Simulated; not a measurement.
**1T-TiTe2 monolayer in a perpendicular field**

Wanted: the out-of-plane response of the 1T-TiTe2 monolayer. A positive field points along +c.

Program: an electronic-structure code. Level of theory: plane-wave DFT, PBE-D3(BJ), built-in PAW, in the first sound run; inputs show where later runs differ. Results are calculated unless marked as measured.

This is a report of a sequence of runs, with most program output left out.

**1. Set-up**

The cell holds 3 atoms: 2 Te and 1 Ti. Cell: a = 3.750 Å, b = 3.750 Å, c = 21.676 Å, α = 90.0°, β = 90.0°, γ = 120.0°. Vacuum lies along c.

**2. Relaxing the slab**

The starting cell is a guess, so the in-plane lattice and the atoms are relaxed first, with the slab cut off from its images along the normal. The program lengthens the vector along the normal by itself, so c and the volume that it reports differ from the typed ones.

Input file input.yaml:

```yaml
crystal:
  lattice:
    - [3.75, 0.0, 0.0]
    - [-1.875, 3.2475952642, 0.0]
    - [0.0, 0.0, 21.6759216531]
  atoms:
    - { symbol: Te, position: [0.6666666667, 0.3333333333, 0.4152072583] }
    - { symbol: Ti, position: [0.0, 0.0, 0.5] }
    - { symbol: Te, position: [0.3333333333, 0.6666666667, 0.5847927417] }
  periodic: [true, true, false]
kpoints:
  mp_grid: { grid: [12, 12, 1] }
hamiltonian:
  xc: pbe
  dispersion: d3bj
scf:
  occupations: { method: fermi_dirac, width: 0.05 }
  convergence: { dr2_threshold: 1.0e-09 }
relax:
  f_tol: 0.004
  max_steps: 90
  cell: {}
output:
  write_potential: true
  write_density: true
  volumetric_format: npy
```

Run with:

```
$ dft run input.yaml --threads 4 --pin off --max-ram 6144MiB --backend cpu --events-out ev --progress --plain --runs-dir out
```

Run time: 44 s. Hardware: 4 threads of Arm Neoverse N1, shared host; peak memory 0.78 GiB.

Relaxation path:

```csv
step,energy less that of the first step (eV),largest force component (eV/Å),volume (Å³)
1,0.0000,0.8477,379.38
2,-0.0091,0.9612,373.47
3,-0.1067,0.0745,370.69
4,-0.1095,0.0136,367.27
5,-0.1100,0.0022,365.13
6*,-0.1095,0.0023,365.13
```

Relaxation steps marked * repeat the geometry before them on a plane-wave basis chosen anew for their cell, so energy and pressure can jump there.

Forces are held to the 12 operations that the run works with; a distortion that breaks them can't arise in this run.

```
cell as run  before  after  change
      a (Å)   3.750  3.679  -1.9 %
      b (Å)   3.750  3.679  -1.9 %
```

The atoms that moved most (Å, along periodic axes as changes of fractional coordinates times the final cell, across vacuum about the mean position):

| atom | dx | dy | dz | length |
| --- | --- | --- | --- | --- |
| Te3 | 0.000 | 0.000 | -0.076 | 0.076 |
| Te1 | 0.000 | 0.000 | 0.076 | 0.076 |

Final coordinates:

```cif
data_structure
_symmetry_space_group_name_H-M 'P 1'
_symmetry_Int_Tables_number 1
_cell_length_a 3.6789
_cell_length_b 3.6789
_cell_length_c 31.1518
_cell_angle_alpha 90.000
_cell_angle_beta 90.000
_cell_angle_gamma 120.000
_cell_volume 365.13
loop_
_atom_site_label
_atom_site_type_symbol
_atom_site_fract_x
_atom_site_fract_y
_atom_site_fract_z
_atom_site_occupancy
Te1 Te 0.66667 0.33333 0.29135 1
Ti2 Ti 0.00000 0.00000 0.34791 1
Te3 Te 0.33333 0.66667 0.40447 1
```

Numbers from this step:

```yaml
energy_at_zero_smearing: -16462.7180 eV
```

The lattice constant a goes from 3.750 to 3.679 Å.

**3. Single point, field 0**

A sawtooth potential applies the field, turning back in the middle of the vacuum. With the dipole correction the typed value is the field outside the slab. The induced dipole is small, so the SCF threshold is tight.

The cell differs from the one that the last finished run ended in (c 31.152 → 21.524 Å).

Input file input.yaml:

```yaml
crystal:
  lattice:
    - [3.6789107935, 0.0, 0.0]
    - [-1.8394553967, 3.1860302054, 0.0]
    - [0.0, 0.0, 21.5239617149]
  atoms:
    - { symbol: Te, position: [0.6666666667, 0.3333333333, 0.4181386363] }
    - { symbol: Ti, position: [0.0, 0.0, 0.5] }
    - { symbol: Te, position: [0.3333333333, 0.6666666667, 0.5818613637] }
kpoints:
  mp_grid: { grid: [12, 12, 1] }
  band_path:
    path: [[0, 0, 0], [0.5, 0, 0], [0.33333333, 0.33333333, 0], [0, 0, 0]]
    npoints: 16
hamiltonian:
  xc: pbe
  dispersion: d3bj
scf:
  occupations: { method: fermi_dirac, width: 0.05 }
  convergence: { dr2_threshold: 1.0e-10 }
efield:
  axis: 3
  dipole_correction: true
  ramp_position: 0.97
  ramp_width: 0.06
  amplitude: 0
output:
  dos: { projected: true, e_range: [-6, 5] }
  bader: true
  write_potential: true
  write_density: true
  volumetric_format: npy
  elf: true
```

Run time: 20 s. Hardware: 4 threads; peak memory 0.58 GiB; 76 s of CPU time.

This step gave:

```
energy at zero smearing   : -16462.7195 eV
work function, upper face : 4.768 eV
dipole along the normal   : -6.84e-6 e·Å
```

Running mean over a fixed 2.5 Å (it still follows the layers) of the planar mean; the ramp of the sawtooth is left out. Table of electron's electrostatic potential energy less the Fermi level by z:

z (Å), electron's electrostatic potential energy less the Fermi level (eV) and a bar from the least value:
```
      3.0       4.77 ##############################
      3.5       4.77 ##############################
      4.0       4.77 ##############################
      4.5       4.77 ##############################
      5.0       4.76 ##############################
      5.5       4.75 ##############################
      6.0       4.70 ##############################
      6.5       4.50 #############################
      7.0       3.68 ###########################
      7.5       2.38 #######################
      8.0       1.47 ####################
      8.5      -0.07 ###############
      9.0      -1.70 ##########
      9.5      -3.26 ######
     10.0      -4.22 ###
     10.5      -5.12 
     11.0      -5.15 
     11.5      -4.27 ###
     12.0      -3.32 ######
     12.5      -1.78 ##########
     13.0      -0.15 ###############
     13.5       1.42 ####################
     14.0       2.33 #######################
     14.5       3.62 ###########################
     15.0       4.48 #############################
     15.5       4.70 ##############################
     16.0       4.75 ##############################
     16.5       4.76 ##############################
     17.0       4.77 ##############################
     17.5       4.77 ##############################
     18.0       4.77 ##############################
     18.5       4.77 ##############################
```

The density of states has structure finer than the step of the table below, so its rows give means over 0.2 eV, whole bins alone (the curve runs from -6 to 1.99 eV). Peaks (eV: height): -3.85: 5.17, -1.92: 6.42, -1.34: 13.1, 0.45: 8.61, 0.97: 4.85, 1.31: 17.6, 1.58: 14.6.

Density of states against energy, zero at the Fermi level; means over each step:

```
energy (eV)  density of states (states/eV a cell)
       -5.2                                     0
       -5.0                                 0.130
       -4.8                                 0.927
       -4.6                                 0.913
       -4.4                                  1.42
       -4.2                                  2.32
       -4.0                                  3.17
       -3.8                                  3.92
       -3.6                                  2.80
       -3.4                                  1.30
       -3.2                                 0.918
       -3.0                                  1.21
       -2.8                                  3.63
       -2.6                                  3.08
       -2.4                                  2.65
       -2.2                                  2.45
       -2.0                                  4.52
       -1.8                                  5.11
       -1.6                                  4.18
       -1.4                                  4.94
       -1.2                                  3.47
       -1.0                                  1.92
       -0.8                                  1.51
       -0.6                                  1.41
       -0.4                                 0.884
       -0.2                                 0.799
        0.0                                  1.43
        0.2                                  1.95
        0.4                                  3.93
        0.6                                  1.64
        0.8                                  1.17
        1.0                                  1.14
        1.2                                  4.35
        1.4                                  6.75
        1.6                                  8.43
        1.8                                     0
```

Projected DOS per atom over height of the atomic layer and energy from the Fermi level. Layers: Te Ti Te from below.

Ten even steps from '0' (0.0 states/eV) to '9' (6.9 states/eV), each cell a mean:
```
000
191
020
010
030
010
000
000
101
111
212
111
111
101
000
101
101
000
000
000
000
000
```
Columns: height of the atomic layer (Å) from 9 to 12.5; rows upwards: energy from the Fermi level (eV) from -5.96 to 1.96.

The electronic bands at the labelled points (eV, zero at the Fermi level):

| point | band 19 | band 20 | band 21 | band 22 | band 23 | band 24 | band 25 | band 26 |
| --- | --- | --- | --- | --- | --- | --- | --- | --- |
| Γ | -1.35 | -1.35 | 0.44 | 0.50 | 0.50 | 1.36 | 1.36 | 3.53 |
| halfway | -2.40 | -1.39 | -1.16 | -0.36 | 0.15 | 1.36 | 1.56 | 2.31 |
| M | -2.39 | -1.84 | -1.71 | -0.53 | -0.19 | 1.35 | 1.68 | 3.06 |
| halfway | -2.49 | -2.24 | -1.95 | -1.89 | 0.63 | 1.40 | 1.55 | 2.34 |
| K | -3.75 | -2.86 | -2.00 | -2.00 | 1.23 | 1.27 | 1.27 | 2.54 |
| halfway | -2.69 | -1.58 | -1.55 | -0.96 | 0.59 | 1.16 | 1.57 | 2.22 |
| Γ | -1.35 | -1.35 | 0.44 | 0.50 | 0.50 | 1.36 | 1.36 | 3.53 |

ELF in the ca plane at fractional y = 0.000, with atoms of Ti within 0.2 Å of it. It is the smooth field of the valence electrons, not physical close to the nuclei.

Values, 6 rows by 16 columns, each cell a mean:
```
0.00 0.00 0.00 0.00 0.00 0.02 0.12 0.24 0.38 0.44 0.21 0.16 0.03 0.00 0.00 0.00
0.00 0.00 0.00 0.00 0.01 0.14 0.46 0.57 0.28 0.22 0.55 0.50 0.20 0.02 0.00 0.00
0.00 0.00 0.00 0.00 0.03 0.35 0.66 0.56 0.48 0.40 0.58 0.64 0.45 0.06 0.00 0.00
0.00 0.00 0.00 0.00 0.03 0.30 0.63 0.58 0.42 0.33 0.59 0.63 0.39 0.05 0.00 0.00
0.00 0.00 0.00 0.00 0.01 0.08 0.33 0.49 0.29 0.29 0.46 0.39 0.12 0.01 0.00 0.00
0.00 0.00 0.00 0.00 0.00 0.01 0.08 0.16 0.36 0.39 0.14 0.11 0.02 0.00 0.00 0.00
```
Columns run along c (16.0 Å, from fractional 0.09 to 0.83 of the cell), rows up along a (3.7 Å). Atoms in or near the plane, at fractional coordinates: Ti at (0.50, 0.00).

Electrostatic potential energy in the ca plane at fractional y = 0.000, with atoms of Ti within 0.2 Å of it. With pseudopotentials it is smooth inside the atoms' cores, unlike the true potential.

Values in eV, 6 rows by 16 columns, each cell a mean:
```
  5   5   5   5   5   5   4   1 -20 -23  -1   4   4   5   5   5
  5   5   5   5   5   4   2  -1  -6  -8  -1   1   4   5   5   5
  5   5   5   5   5   4  -1  -8   0   1  -6  -3   4   5   5   5
  5   5   5   5   5   4   0  -6   0   0  -5  -2   4   5   5   5
  5   5   5   5   5   4   3   0 -11 -14  -1   2   4   5   5   5
  5   5   5   5   5   5   4   1 -21 -25  -1   4   5   5   5   5
```
Columns run along c (16.0 Å, from fractional 0.09 to 0.83 of the cell; values clipped at the 3rd and 97th percentile), rows up along a (3.7 Å). Atoms in or near the plane, at fractional coordinates: Ti at (0.50, 0.00).

Valence density in the ca plane at fractional y = 0.000, with atoms of Ti within 0.2 Å of it. It is the smooth field of the valence electrons, not physical close to the nuclei.

Values in units of 1e0 e/Å³, 6 rows by 16 columns, each cell a mean:
```
0.0 0.0 0.0 0.0 0.0 0.0 0.1 0.1 2.6 3.9 0.2 0.1 0.0 0.0 0.0 0.0
0.0 0.0 0.0 0.0 0.0 0.0 0.1 0.3 0.3 0.4 0.3 0.2 0.0 0.0 0.0 0.0
0.0 0.0 0.0 0.0 0.0 0.0 0.2 0.4 0.2 0.2 0.4 0.3 0.0 0.0 0.0 0.0
0.0 0.0 0.0 0.0 0.0 0.0 0.2 0.4 0.2 0.2 0.3 0.2 0.0 0.0 0.0 0.0
0.0 0.0 0.0 0.0 0.0 0.0 0.1 0.2 0.6 0.9 0.2 0.1 0.0 0.0 0.0 0.0
0.0 0.0 0.0 0.0 0.0 0.0 0.0 0.1 3.5 5.3 0.2 0.1 0.0 0.0 0.0 0.0
```
Columns run along c (16.0 Å, from fractional 0.09 to 0.83 of the cell), rows up along a (3.7 Å). Atoms in or near the plane, at fractional coordinates: Ti at (0.50, 0.00).

The work function of the upper face is 4.77 eV.

**4. Single point, field 0.1 V/Å**

input.yaml: that of step 3 with these lines changed.

```diff
@@ -25,6 +25,4 @@
   ramp_width: 0.06
-  amplitude: 0
+  amplitude: 0.1
 output:
-  dos: { projected: true, e_range: [-6, 5] }
-  bader: true
   write_potential: true
@@ -32,2 +30 @@
   volumetric_format: npy
-  elf: true
```

Run time: 13 s. Hardware: 4 threads; peak memory 0.54 GiB; 48 s of CPU time.

The dipole is 0.0401 e·Å.

**5. Atoms held, field -0.1 V/Å**

input.yaml: that of step 4 with these lines changed.

```diff
@@ -25,3 +25,3 @@
   ramp_width: 0.06
-  amplitude: 0.1
+  amplitude: -0.1
 output:
```

The job ended after 13 s (4 threads; peak memory 0.55 GiB).

The dipole is -0.0401 e·Å.

**6. Single point, field 0.2 V/Å**

input.yaml: that of step 5 with these lines changed.

```diff
@@ -25,3 +25,3 @@
   ramp_width: 0.06
-  amplitude: -0.1
+  amplitude: 0.2
 output:
```

Run time: 13 s. Hardware: 4 threads; peak memory 0.54 GiB.

The dipole is 0.0803 e·Å.

**7. Atoms held, field -0.2 V/Å**

input.yaml: that of step 6 with these lines changed.

```diff
@@ -25,3 +25,3 @@
   ramp_width: 0.06
-  amplitude: 0.2
+  amplitude: -0.2
 output:
```

Run time: 13 s. Hardware: 4 threads; peak memory 0.54 GiB.

The dipole is -0.0803 e·Å.

**8. Atoms held, field 0.35 V/Å**

input.yaml: that of step 7 with these lines changed.

```diff
@@ -25,4 +25,6 @@
   ramp_width: 0.06
-  amplitude: -0.2
+  amplitude: 0.35
 output:
+  dos: { projected: true, e_range: [-6, 5] }
+  bader: true
   write_potential: true
@@ -30 +32,2 @@
   volumetric_format: npy
+  elf: true
```

It took 22 s on 4 threads; peak memory 0.56 GiB; 83 s of CPU time.

The dipole is 0.141 e·Å.

**9. Response, atoms held**

This step: plane-wave DFT, PBE-D3(BJ), built-in PAW; response to a field along the normal, atoms held.

The dipoles give the slope, and the difference of two potentials shows where the field is screened.

Numbers from this step:

```
equivalent conductor thickness p/(ε₀AE) : 6.195 Å
distance between the outer atoms        : 3.524 Å
```

Table of dipole of the cell by applied field:

```
applied field (V/Å)  dipole of the cell (e·Å)
             -0.200                   -0.0803
             -0.100                   -0.0401
              0.000                   -6.8e-6
              0.100                    0.0401
              0.200                    0.0803
              0.350                     0.141
```

Local field over the applied field, running mean. From the potentials at -0.1 and 0.1 V/Å; running mean over 2.5 Å. The local field over applied field by z:

```
z (Å)  local field over applied field
  4.5                           0.997
  5.0                           0.992
  5.5                           0.977
  6.0                           0.941
  6.5                           0.862
  7.0                           0.725
  7.5                           0.553
  8.0                           0.377
  8.5                           0.215
  9.0                          0.0935
  9.5                          0.0439
 10.0                          0.0323
 10.5                          0.0215
 11.0                          0.0211
 11.5                          0.0318
 12.0                          0.0429
 12.5                          0.0897
 13.0                           0.207
 13.5                           0.369
 14.0                           0.544
 14.5                           0.717
 15.0                           0.856
 15.5                           0.939
 16.0                           0.976
 16.5                           0.991
 17.0                           0.997
```

Electrons, planar mean, per unit field. The induced electron density by z:

z (Å), induced electron density (e/Å³ per V/Å) and a bar from the least value:
```
     4.04    0.00000 ###############
     4.33    0.00001 ###############
     4.78    0.00002 ###############
     5.08    0.00004 ###############
     5.53    0.00011 ###############
     5.83    0.00021 ################
     6.28    0.00049 #################
     6.58    0.00084 ###################
     6.88    0.00140 #####################
     7.32    0.00265 ###########################
     7.62    0.00342 ##############################
     8.07    0.00298 ############################
     8.37    0.00144 #####################
     8.82    0.00061 ##################
     9.12    0.00041 #################
     9.42    0.00052 #################
     9.87    0.00000 ###############
    10.16   -0.00093 ###########
    10.61   -0.00035 #############
    10.91    0.00035 #################
    11.36    0.00093 ###################
    11.66    0.00000 ###############
    12.11   -0.00052 #############
    12.41   -0.00041 #############
    12.71   -0.00061 ############
    13.15   -0.00144 #########
    13.45   -0.00298 ##
    13.90   -0.00342 
    14.20   -0.00265 ###
    14.65   -0.00140 #########
    14.95   -0.00084 ###########
    15.25   -0.00049 #############
    15.69   -0.00021 ##############
    15.99   -0.00011 ###############
    16.44   -0.00004 ###############
    16.74   -0.00002 ###############
    17.19   -0.00001 ###############
    17.49    0.00000 ###############
```

By hand: between -0.1 and 0.1 V/Å the dipole changes by 0.08026 e·Å, a slope of 0.4013 e·Å²/V. A perfect conductor of thickness t has p = ε₀AEt, so t = 180.95 × 0.4013 / 11.721 = 6.20 Å (e/ε₀ = 180.95 V·Å, A in Å²).

The induced dipole is that of a conductor 6.20 Å thick.

**10. Same geometry, cutoff 420 eV, functional LDA**

This step: plane-wave DFT, LDA, built-in PAW.

The geometry is kept and the functional is LDA; other changes against the main runs: SCF threshold 1.0e-10 → 1.0e-09 eV, k-mesh 12×12×1 → 6×6×1 and no dispersion term, which doesn't act on the electrons.

Input file input.yaml:

```yaml
crystal:
  lattice:
    - [3.6789107935, 0.0, 0.0]
    - [-1.8394553967, 3.1860302054, 0.0]
    - [0.0, 0.0, 21.5239617149]
  atoms:
    - { symbol: Te, position: [0.6666666667, 0.3333333333, 0.4181386363] }
    - { symbol: Ti, position: [0.0, 0.0, 0.5] }
    - { symbol: Te, position: [0.3333333333, 0.6666666667, 0.5818613637] }
kpoints:
  mp_grid: { grid: [6, 6, 1] }
hamiltonian:
  xc: lda
scf:
  occupations: { method: fermi_dirac, width: 0.05 }
  convergence: { dr2_threshold: 1.0e-09 }
efield:
  axis: 3
  dipole_correction: true
  ramp_position: 0.97
  ramp_width: 0.06
  amplitude: 0.1
output:
  write_potential: true
  write_density: true
  volumetric_format: npy
```

Run time: 3.3 s. Hardware: 4 threads; peak memory 0.48 GiB.

Numbers from this step:

```yaml
energy_at_zero_smearing: -16106.5745 eV
dipole_along_the_normal: 0.04010 e·Å
```

The dipole is 0.0401 e·Å.

**11. Same geometry, cutoff 420 eV, functional LDA (run 2)**

The same run in the opposite field.

input.yaml: that of step 10 with these lines changed.

```diff
@@ -21,3 +21,3 @@
   ramp_width: 0.06
-  amplitude: 0.1
+  amplitude: -0.1
 output:
```

Elapsed: 3.3 s, on 4 threads; peak memory 0.48 GiB; 11 s of CPU time.

The dipole is -0.0401 e·Å.

**12. Response at this level**

This step: plane-wave DFT, LDA, built-in PAW; response to a field along the normal, atoms held.

The two signs of the field give the slope at this level.

This step gave:

```
equivalent conductor thickness p/(ε₀AE) : 6.191 Å
```

The induced dipole is that of a conductor 6.19 Å thick.

**13. Same geometry, cutoff 420 eV, functional PBE**

This step: plane-wave DFT, PBE, built-in PAW.

The geometry is kept and the functional is PBE; other changes against the main runs: SCF threshold 1.0e-10 → 1.0e-09 eV, k-mesh 12×12×1 → 6×6×1 and no dispersion term, which doesn't act on the electrons.

input.yaml: that of step 11 with these lines changed.

```diff
@@ -12,3 +12,3 @@
 hamiltonian:
-  xc: lda
+  xc: pbe
 scf:
@@ -21,3 +21,3 @@
   ramp_width: 0.06
-  amplitude: -0.1
+  amplitude: 0.1
 output:
```

It took 3.3 s on 4 threads; peak memory 0.49 GiB.

The dipole is 0.0401 e·Å.

**14. Same geometry, cutoff 420 eV, functional PBE (run 2)**

input.yaml: that of step 13 with these lines changed.

```diff
@@ -21,3 +21,3 @@
   ramp_width: 0.06
-  amplitude: 0.1
+  amplitude: -0.1
 output:
```

Elapsed: 3.4 s, on 4 threads; peak memory 0.48 GiB; 11 s of CPU time.

The dipole is -0.0401 e·Å.

(Continued in part 2 of 2.)

[Logs are printed without paths, hosts, clocks, repeated set-up lines and the standing remarks that a program may print on its own settings, such as how far it seeks lower states.]

[Hosts, paths, dates, database ids (printed as entryN), source tags and the programs' standing remarks are cut or masked in the printed files.]

[Maps of the electrostatic potential energy from the program leave out the sawtooth potential of an applied field or a dipole correction, so their vacuum need not be flat; planar profiles and work functions include it.]
